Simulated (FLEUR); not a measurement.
# VSe2: energy against a fixed spin moment

How stiff is the moment of VSe2, and are there other minima?

Calculated with FLEUR MaX-R8.1; LDA (VWN); all-electron FLAPW, Dirac cores, scalar-relativistic bands.

The database entry behind the starting cell differs from later determinations by our own check (c about 0.5 % long), so it need not match the best structure at ambient conditions.

## (1) The starting structure

Symmetry: P-3m1, No. 164, trigonal system. Conventional cell: a = 3.355 Å, b = 3.355 Å, c = 6.134 Å, α = 90.00°, β = 90.00°, γ = 120.00°. Nearest to V lie 6 Se at 2.47 Å. Nearest to Se lie 3 V at 2.47 Å. Farther neighbours and most contacts between anions are not listed.

Coordinates:

```xyz
3
Lattice="3.3550 0.0000 0.0000 -1.6775 2.9055 0.0000 0.0000 0.0000 6.1340" Properties=species:S:1:pos:R:3 pbc="T T T"
V     0.0000    0.0000    0.0000
Se    0.0000    1.9370    1.5335
Se    1.6775    0.9685    4.6005
```

## (2) Unconstrained state

The free run tells which range of moments is worth scanning.

inpgen writes inp.xml from crystal.txt; cutoffs, mixing, functional, smearing and local orbitals are then set in the file. The k list default-1 (kpts.xml, not shown) is a Γ-centred 8×8×4 mesh; where the ranks do not divide the number of points, some are split in two of half the weight.

inp.xml

```
<?xml version="1.0" encoding="UTF-8" standalone="no"?>
<fleurInput fleurInputVersion="0.39">
   <comment>
      VSe2
   </comment>
   <calculationSetup>
      <cutoffs Kmax="3.6" Gmax="10.8" GmaxXC="10.8" numbands="0"/>
      <scfLoop itmax="90" minDistance="0.00002" maxIterBroyd="15" imix="Anderson" alpha="0.05" precondParam="0.0" spinf="2.0" sdNocoIR="T"/>
      <coreElectrons ctail="T" frcor="F" kcrel="0" coretail_lmax="0"/>
      <xcFunctional name="vwn" relativisticCorrections="F"/>
      <magnetism jspins="2"/>
      <soc l_soc="F" theta="0.0" phi="0.0" spav="F"/>
      <expertModes spex="0" secvar="F"/>
      <geometryOptimization l_f="F" forcealpha="1.0" forcemix="BFGS" epsdisp="0.00001" epsforce="0.00001"/>
      <ldaU l_linMix="F" mixParam="0.05" spinf="1.0"/>
   </calculationSetup>
   <cell>
      <bzIntegration valenceElectrons="45.0" mode="hist" fermiSmearingEnergy="0.00183747">
         <kPointListSelection listName="default-1"/>
         <xi:include xmlns:xi="http://www.w3.org/2001/XInclude" href="kpts.xml"> </xi:include>
      </bzIntegration>
      <xi:include xmlns:xi="http://www.w3.org/2001/XInclude" href="sym.xml"> </xi:include>
      <bulkLattice scale="1.0">
         <bravaisMatrix>
            <row-1>    6.3400311480329998     0.0000000000000000     0.0000000000000000</row-1>
            <row-2>   -3.1700155740164999     5.4906280349872603     0.0000000000000000</row-2>
            <row-3>    0.0000000000000000     0.0000000000000000    11.5915800482964002</row-3>
         </bravaisMatrix>
      </bulkLattice>
   </cell>
   <atomSpecies>
      <species name="Vanadium (2.001" element="V" atomicNumber="23">
         <mtSphere radius="2.28" gridPoints="753" logIncrement="0.016"/>
         <atomicCutoffs lmax="8" lnonsphr="6"/>
         <electronConfig flipSpins="F">
            <coreConfig>(1s1/2) (2s1/2) (2p1/2) (2p3/2)</coreConfig>
            <valenceConfig>(3s1/2) (3p1/2) (3p3/2) (4s1/2) (3d3/2) (3d5/2)</valenceConfig>
            <stateOccupation state="(3d3/2)" spinUp="0.7005" spinDown="0.4995"/>
            <stateOccupation state="(3d5/2)" spinUp="1.8" spinDown="0.0"/>
         </electronConfig>
         <energyParameters s="4" p="4" d="3" f="4"/>
         <lo type="SCLO" l="0" n="3" eDeriv="0"/>
         <lo type="SCLO" l="1" n="3" eDeriv="0"/>
      </species>
      <species name="Selenium (Se)" element="Se" atomicNumber="34">
         <mtSphere radius="2.28" gridPoints="753" logIncrement="0.017"/>
         <atomicCutoffs lmax="8" lnonsphr="6"/>
         <electronConfig flipSpins="F">
            <coreConfig>(1s1/2) (2s1/2) (2p1/2) (2p3/2) (3s1/2) (3p1/2) (3p3/2)</coreConfig>
            <valenceConfig>(4s1/2) (3d3/2) (3d5/2) (4p1/2) (4p3/2)</valenceConfig>
            <stateOccupation state="(4p1/2)" spinUp="0.666667" spinDown="0.666667"/>
            <stateOccupation state="(4p3/2)" spinUp="1.333333" spinDown="1.333333"/>
         </electronConfig>
         <energyParameters s="4" p="4" d="3" f="4"/>
      </species>
   </atomSpecies>
   <atomGroups>
      <atomGroup species="Vanadium (2.001">
         <relPos label="                   1">.0000000000 .0000000000 .0000000000</relPos>
         <force calculate="T" relaxXYZ="TTT"/>
      </atomGroup>
      <atomGroup species="Selenium (Se)">
         <relPos label="                   2">1.000/3.000 -1.000/3.000 1.000/4.000</relPos>
         <relPos label="                   3">-1.000/3.000 1.000/3.000 -1.000/4.000</relPos>
         <force calculate="T" relaxXYZ="TTT"/>
      </atomGroup>
   </atomGroups>
   <output dos="F" band="F" slice="F">
      <bandDOS minEnergy="-.5*Htr" maxEnergy="0.5*Htr" sigma="0.015" storeEVData="T"/>
      <plotting iplot="0" polar="F">
         <plot TwoD="T" vec1="  1.0  0.0  0.0" vec2="  0.0  1.0  0.0" vec3="  0.0  0.0  1.0" zero="  0.0  0.0  0.0" file="plot"/>
      </plotting>
      <moessbauerParams electricFieldGradient="F" isomerShift="F" coreHyperfine="F" valenceHyperfine="F"/>
   </output>
</fleurInput>
```

crystal.txt

```
VSe2
&input film=F cartesian=F /
3.35500000000  0.00000000000  0.00000000000
-1.67750000000  2.90551522970  0.00000000000
0.00000000000  0.00000000000  6.13400000000
1.8897261246
1.0 1.0 1.0

3
23 0.00000000000  0.00000000000  0.00000000000 : 2.001
34 0.33333333333  0.66666666667  0.25000000000
34 0.66666666667  0.33333333333  0.75000000000

&kpt div1=8 div2=8 div3=4 gamma=T /
```

Started as:

```sh
$ OMP_NUM_THREADS=1 inpgen -f crystal.txt > inpgen.log  # inp.xml is then edited as shown
$ OMP_NUM_THREADS=1 mpirun -n 4 fleur_MPI > fleur.log
```

The log of the run:

```text
Welcome to FLEUR        (www.flapw.de)
      MaX-Release 8.1          (www.max-centre.eu)

 ========== k-point set info ==========
 Selected k-point list: default-1
 k-point list type: mesh
 0 x 0 x 0
 Number of k points: 36

 ------------Calculation Setup---------------------------
 Number of MPI-tasks      :            4
 Number of PE/node        :            4
 Number of OMP-threads    :            1
 k-points in parallel     :            4
 pe's per k-point         :            1
 No of k-point loops      :            9
 Eigenvalue solver        :       lapack
 Number of basis functions:          356
 Approximate size of matrices (H+S) per k-point:         0.002 GB
 --------------------------------------------------------
 Iteration:     1   Distance:       6.76491660 me/bohr^3
 Iteration:     2   Distance:       7.62381983 me/bohr^3
 Iteration:     3   Distance:       7.66041851 me/bohr^3
 Iteration:     4   Distance:       3.18778687 me/bohr^3
 Iteration:     5   Distance:       2.83042203 me/bohr^3
 Iteration:     6   Distance:       1.48113633 me/bohr^3
 Iteration:     7   Distance:       1.77439706 me/bohr^3
 Iteration:     8   Distance:       1.27208471 me/bohr^3
 Iteration:     9   Distance:       1.19927223 me/bohr^3
 Iteration:    10   Distance:       1.16136037 me/bohr^3
 Iteration:    11   Distance:       0.43290222 me/bohr^3
 Iteration:    12   Distance:       0.42855674 me/bohr^3
 Iteration:    13   Distance:       0.09084712 me/bohr^3
 Iteration:    14   Distance:       0.05922796 me/bohr^3
 Iteration:    15   Distance:       0.03742688 me/bohr^3
 Iteration:    16   Distance:       0.03654349 me/bohr^3
 Iteration:    17   Distance:       0.02771045 me/bohr^3
 Iteration:    18   Distance:       0.01880470 me/bohr^3
 Iteration:    19   Distance:       0.00967371 me/bohr^3
 Iteration:    20   Distance:       0.00529755 me/bohr^3
 Iteration:    21   Distance:       0.00469054 me/bohr^3
 Iteration:    22   Distance:       0.00088676 me/bohr^3
 Iteration:    23   Distance:       0.00075656 me/bohr^3
 Iteration:    24   Distance:       0.00016356 me/bohr^3
 Iteration:    25   Distance:       0.00007646 me/bohr^3
 Iteration:    26   Distance:       0.00015554 me/bohr^3
 Iteration:    27   Distance:       0.00004014 me/bohr^3
 Iteration:    28   Distance:       0.00001561 me/bohr^3

 ********************************************************************
 Run finished successfully
 Stop message:
   all done
 ********************************************************************

--- out.xml (last complete iteration) ---
<iteration numberForCurrentRun="   28" overallNumber="   28">
         <energyParameters units="Htr">
            <atomicEP atomType="1" spin="1" branch="4s" branchLowest="-2.09" branchHighest="2.26" value="0.0624050473"/>
            <atomicEP atomType="1" spin="1" branch="4p" branchLowest="-1.11" branchHighest="2.78" value="0.1770901719"/>
            <atomicEP atomType="1" spin="1" branch="3d" branchLowest="-9.99" branchHighest="0.45" value="0.1923854274"/>
            <atomicEP atomType="1" spin="1" branch="4f" branchLowest="-9.99" branchHighest="3.27" value="0.4684172143"/>
            <loAtomicEP atomType="1" spin="1" branch="3s" branchLowest="-21.63" branchHighest="-2.09" value="-2.1158829857"/>
            <loAtomicEP atomType="1" spin="1" branch="3p" branchLowest="-18.02" branchHighest="-1.11" value="-1.1678138404"/>
            <atomicEP atomType="2" spin="1" branch="4s" branchLowest="-7.36" branchHighest="0.35" value="-0.2486066643"/>
            <atomicEP atomType="2" spin="1" branch="4p" branchLowest="-5.16" branchHighest="1.05" value="0.0866363262"/>
            <atomicEP atomType="2" spin="1" branch="3d" branchLowest="-9.99" branchHighest="-1.50" value="-1.4965479003"/>
            <atomicEP atomType="2" spin="1" branch="4f" branchLowest="-9.99" branchHighest="3.18" value="0.5138472974"/>
            <atomicEP atomType="1" spin="2" branch="4s" branchLowest="-2.06" branchHighest="2.28" value="0.0733663492"/>
            <atomicEP atomType="1" spin="2" branch="4p" branchLowest="-1.08" branchHighest="2.80" value="0.1876418095"/>
            <atomicEP atomType="1" spin="2" branch="3d" branchLowest="-9.99" branchHighest="0.47" value="0.2095083923"/>
            <atomicEP atomType="1" spin="2" branch="4f" branchLowest="-9.99" branchHighest="3.29" value="0.4785186254"/>
            <loAtomicEP atomType="1" spin="2" branch="3s" branchLowest="-21.62" branchHighest="-2.06" value="-2.0922922373"/>
            <loAtomicEP atomType="1" spin="2" branch="3p" branchLowest="-18.01" branchHighest="-1.08" value="-1.1447515674"/>
            <atomicEP atomType="2" spin="2" branch="4s" branchLowest="-7.36" branchHighest="0.35" value="-0.2498970226"/>
            <atomicEP atomType="2" spin="2" branch="4p" branchLowest="-5.16" branchHighest="1.05" value="0.0855876106"/>
            <atomicEP atomType="2" spin="2" branch="3d" branchLowest="-9.99" branchHighest="-1.50" value="-1.4968161794"/>
            <atomicEP atomType="2" spin="2" branch="4f" branchLowest="-9.99" branchHighest="3.18" value="0.5130975674"/>
         </energyParameters>
         <bandgap value="0.0024776159" units="eV"/>
         <sumValenceSingleParticleEnergies value="-40.3968607061" units="Htr"/>
         <FermiEnergy value="0.2540171669" units="Htr"/>
         <valenceDensity>
            <mtCharges spin="1">
               <mtCharge atomType="1" total="6.0289224" s="1.1067120" p="3.1052994" d="1.7997232" f="0.0144209"/>
               <mtCharge atomType="2" total="7.0714508" s="0.7848516" p="1.2737287" d="5.0053901" f="0.0060514"/>
            </mtCharges>
            <mtCharges spin="2">
               <mtCharge atomType="1" total="5.3769880" s="1.1007665" p="3.1020080" d="1.1567744" f="0.0145893"/>
               <mtCharge atomType="2" total="7.1056092" s="0.7839561" p="1.3123137" d="5.0038759" f="0.0043624"/>
            </mtCharges>
            <spinDependentCharge spin="1" total="22.8241636" interstitial="2.6523397" mtSpheres="20.1718240"/>
            <spinDependentCharge spin="2" total="22.1758364" interstitial="2.5876299" mtSpheres="19.5882065"/>
            <totalCharge value="45.0000000000"/>
         </valenceDensity>
         <coreStates atomType="     1" atomicNumber=" 23" spin="1" kinEnergy="    436.3581424724" eigValSum="   -271.8514313640" lostElectrons=" 0.000000">
            <state n="1" l="0" j="0.5" energy="-196.1553319255" weight="1.0000000000"/>
            <state n="2" l="0" j="0.5" energy="-21.6329445698" weight="1.0000000000"/>
            <state n="2" l="1" j="0.5" energy="-18.1944493030" weight="1.0000000000"/>
            <state n="2" l="1" j="1.5" energy="-17.9343527828" weight="2.0000000000"/>
         </coreStates>
         <coreStates atomType="     1" atomicNumber=" 23" spin="2" kinEnergy="    436.4520418224" eigValSum="   -271.8208356693" lostElectrons=" 0.000000">
            <state n="1" l="0" j="0.5" energy="-196.1553211219" weight="1.0000000000"/>
            <state n="2" l="0" j="0.5" energy="-21.6237888387" weight="1.0000000000"/>
            <state n="2" l="1" j="0.5" energy="-18.1874094867" weight="1.0000000000"/>
            <state n="2" l="1" j="1.5" energy="-17.9271581110" weight="2.0000000000"/>
         </coreStates>
         <coreStates atomType="     2" atomicNumber=" 34" spin="1" kinEnergy="   1137.6688418277" eigValSum="   -693.8856886905" lostElectrons=" 0.000065">
            <state n="1" l="0" j="0.5" energy="-458.1635912626" weight="1.0000000000"/>
            <state n="2" l="0" j="0.5" energy="-58.4959630008" weight="1.0000000000"/>
            <state n="2" l="1" j="0.5" energy="-52.4832812012" weight="1.0000000000"/>
            <state n="2" l="1" j="1.5" energy="-50.9516984275" weight="2.0000000000"/>
            <state n="3" l="0" j="0.5" energy="-7.3603559124" weight="1.0000000000"/>
            <state n="3" l="1" j="0.5" energy="-5.3038843377" weight="1.0000000000"/>
            <state n="3" l="1" j="1.5" energy="-5.0876080604" weight="2.0000000000"/>
         </coreStates>
         <coreStates atomType="     2" atomicNumber=" 34" spin="2" kinEnergy="   1137.6672762681" eigValSum="   -693.8870016029" lostElectrons=" 0.000066">
            <state n="1" l="0" j="0.5" energy="-458.1637237225" weight="1.0000000000"/>
            <state n="2" l="0" j="0.5" energy="-58.4960413928" weight="1.0000000000"/>
            <state n="2" l="1" j="0.5" energy="-52.4834012627" weight="1.0000000000"/>
            <state n="2" l="1" j="1.5" energy="-50.9518158783" weight="2.0000000000"/>
            <state n="3" l="0" j="0.5" energy="-7.3605236476" weight="1.0000000000"/>
            <state n="3" l="1" j="0.5" energy="-5.3040747903" weight="1.0000000000"/>
            <state n="3" l="1" j="1.5" energy="-5.0878025152" weight="2.0000000000"/>
         </coreStates>
         <allElectronCharges>
            <spinDependentCharge spin="1" total="45.8241636" interstitial="2.6524681" mtSpheres="43.1716955"/>
            <spinDependentCharge spin="2" total="45.1758364" interstitial="2.5877584" mtSpheres="42.5880779"/>
            <totalCharge value="90.9999999880"/>
         </allElectronCharges>
         <magneticMomentsInMTSpheres units="muBohr">
            <globalMagMoment atomType="1" vec="0.00000   0.00000   0.65193"/>
            <localMagMoment atomType="1" vec="0.00000   0.00000   0.65193"/>
            <globalMagMoment atomType="2" vec="0.00000   0.00000  -0.03416"/>
            <localMagMoment atomType="2" vec="0.00000   0.00000  -0.03416"/>
         </magneticMomentsInMTSpheres>
         <moessbauerParams unitsHFF="kG" unitsIS="e/bohr^3" unitsEFG="Htr/bohr^2">
         </moessbauerParams>
         <totalEnergy value="    -5801.6522238357" units="Htr">
            <sumOfEigenvalues value="    -3359.6145083262">
               <coreElectrons value="-3319.2176476201"/>
               <valenceElectrons value="-40.3968607061"/>
            </sumOfEigenvalues>
            <densityCoulombPotentialIntegral value="-9002.6330744707"/>
            <densityEffectivePotentialIntegral value="-9285.0274775279"/>
            <chargeDenXCDenIntegral value="-213.2251462025"/>
            <FockExchangeEnergyValence value="0.0000000000"/>
            <FockExchangeEnergyCore value="0.0000000000"/>
            <atomTypeDependentContributions atomType="1">
               <electronNucleiInteractionDifferentMTs value="1124.3308742833"/>
               <MadelungTerm value="-9.7311835673"/>
            </atomTypeDependentContributions>
            <atomTypeDependentContributions atomType="2">
               <electronNucleiInteractionDifferentMTs value="5844.2543348150"/>
               <MadelungTerm value="-34.2071169339"/>
            </atomTypeDependentContributions>
            <tkbTimesEntropy value="0.0004819950"/>
            <freeEnergy value="-5801.6527058306"/>
            <extrapolationTo0K value="-5801.6524648331"/>
         </totalEnergy>
         <densityConvergence units="me/bohr^3">
            <chargeDensity spin="1" distance="0.0000078054"/>
            <chargeDensity spin="2" distance="0.0000106909"/>
            <overallChargeDensity distance="0.0000103284"/>
            <spinDensity distance="0.0000156129"/>
         </densityConvergence>
      </iteration>
```

It took 18 s on 4 MPI ranks of Intel Xeon 6975P-C (Granite Rapids), shared host; peak memory 0.26 GiB; 70 s of CPU time.

Spin moment in the muffin-tin sphere by atom:

```
atom  spin moment in the muffin-tin sphere (μB)
  V1                                      0.652
 Se2                                     -0.034
 Se3                                     -0.034
```

Numbers from this step:

```yaml
free_energy: -157871.0126 eV
program_s_band_gap_on_this_mesh_in_a_metal_only_a_level_spacing: 0.002478 eV
magnetization: 0.6483 μB
final_state: ferromagnetic
```

After 28 cycles the largest moment stands at 0.652 μB.

## (3) No spin polarisation

inp.xml, as its differences from that of step 2:

```diff
@@ -10,3 +10,3 @@
       <xcFunctional name="vwn" relativisticCorrections="F"/>
-      <magnetism jspins="2"/>
+      <magnetism jspins="1"/>
       <soc l_soc="F" theta="0.0" phi="0.0" spav="F"/>
@@ -31,3 +31,3 @@
    <atomSpecies>
-      <species name="Vanadium (2.001" element="V" atomicNumber="23">
+      <species name="Vanadium (V)" element="V" atomicNumber="23">
          <mtSphere radius="2.28" gridPoints="753" logIncrement="0.016"/>
@@ -37,4 +37,4 @@
             <valenceConfig>(3s1/2) (3p1/2) (3p3/2) (4s1/2) (3d3/2) (3d5/2)</valenceConfig>
-            <stateOccupation state="(3d3/2)" spinUp="0.7005" spinDown="0.4995"/>
-            <stateOccupation state="(3d5/2)" spinUp="1.8" spinDown="0.0"/>
+            <stateOccupation state="(3d3/2)" spinUp="0.600000" spinDown="0.600000"/>
+            <stateOccupation state="(3d5/2)" spinUp="0.900000" spinDown="0.900000"/>
          </electronConfig>
@@ -57,3 +57,3 @@
    <atomGroups>
-      <atomGroup species="Vanadium (2.001">
+      <atomGroup species="Vanadium (V)">
          <relPos label="                   1">.0000000000 .0000000000 .0000000000</relPos>
```

crystal.txt, as its differences from that of step 2:

```diff
@@ -9,3 +9,3 @@
 3
-23 0.00000000000  0.00000000000  0.00000000000 : 2.001
+23 0.00000000000  0.00000000000  0.00000000000
 34 0.33333333333  0.66666666667  0.25000000000
```

The log of the run:

```text
[banner, memory and clock lines left out]
Welcome to FLEUR        (www.flapw.de)
      MaX-Release 8.1          (www.max-centre.eu)

 ========== k-point set info ==========
 Selected k-point list: default-1
 k-point list type: mesh
 0 x 0 x 0
 Number of k points: 36

 [... set-up left out ...]
 Iteration:     1   Distance:       7.54083485 me/bohr^3
 Iteration:     2   Distance:       5.28260443 me/bohr^3
 Iteration:     3   Distance:       4.97988372 me/bohr^3
 Iteration:     4   Distance:       2.92321322 me/bohr^3
 Iteration:     5   Distance:       1.80898965 me/bohr^3
 Iteration:     6   Distance:       0.86824896 me/bohr^3
 Iteration:     7   Distance:       0.59118133 me/bohr^3
 Iteration:     8   Distance:       0.11342118 me/bohr^3
[... lines left out ...]
 Iteration:    13   Distance:       0.00076770 me/bohr^3
 Iteration:    14   Distance:       0.00048129 me/bohr^3
 Iteration:    15   Distance:       0.00011438 me/bohr^3
 Iteration:    16   Distance:       0.00007569 me/bohr^3
 Iteration:    17   Distance:       0.00003764 me/bohr^3
 Iteration:    18   Distance:       0.00001860 me/bohr^3

 ********************************************************************
 Run finished successfully
 Stop message:
   all done
 ********************************************************************

--- out.xml (last complete iteration) ---
<iteration numberForCurrentRun="   18" overallNumber="   18">
         [... left out ...]
         <bandgap value="0.0153776036" units="eV"/>
         <sumValenceSingleParticleEnergies value="-40.4151125613" units="Htr"/>
         <FermiEnergy value="0.2532191048" units="Htr"/>
         [... left out ...]
         <totalEnergy value="    -5801.6513274451" units="Htr">
            <sumOfEigenvalues value="    -3359.6705304717">
               <coreElectrons value="-3319.2554179104"/>
               <valenceElectrons value="-40.4151125613"/>
            </sumOfEigenvalues>
         [... left out ...]
            <freeEnergy value="-5801.6522716290"/>
            <extrapolationTo0K value="-5801.6517995371"/>
         </totalEnergy>
         <densityConvergence units="me/bohr^3">
            <chargeDensity spin="1" distance="0.0000186010"/>
         </densityConvergence>
      </iteration>
```

Run time: 6.9 s. Hardware: 4 MPI ranks; peak memory 0.21 GiB; 27 s of CPU time.

Numbers from this step:

- free energy: -157871.0008 eV
- program's band gap on this mesh (in a metal only a level spacing): 0.01538 eV
- final state: non-magnetic (no spin polarisation)

Its energy lies +11.8 meV a cell from the free run's.

(Part 1 of 2 ends here.)

[Logs and program files are shortened in this print: banners, set-up blocks, solver, clock and traceback lines can be left out without a mark of their own.]

[Logs are printed without paths, hosts, clocks, repeated set-up lines and the standing remarks that a program may print on its own settings, such as how far it seeks lower states.]

[Hosts, paths, dates, database ids (printed as entryN), source tags and the programs' standing remarks are cut or masked in the printed files.]

[Where a cell is said to come from a database of computed structures, the database is the Materials Project.]
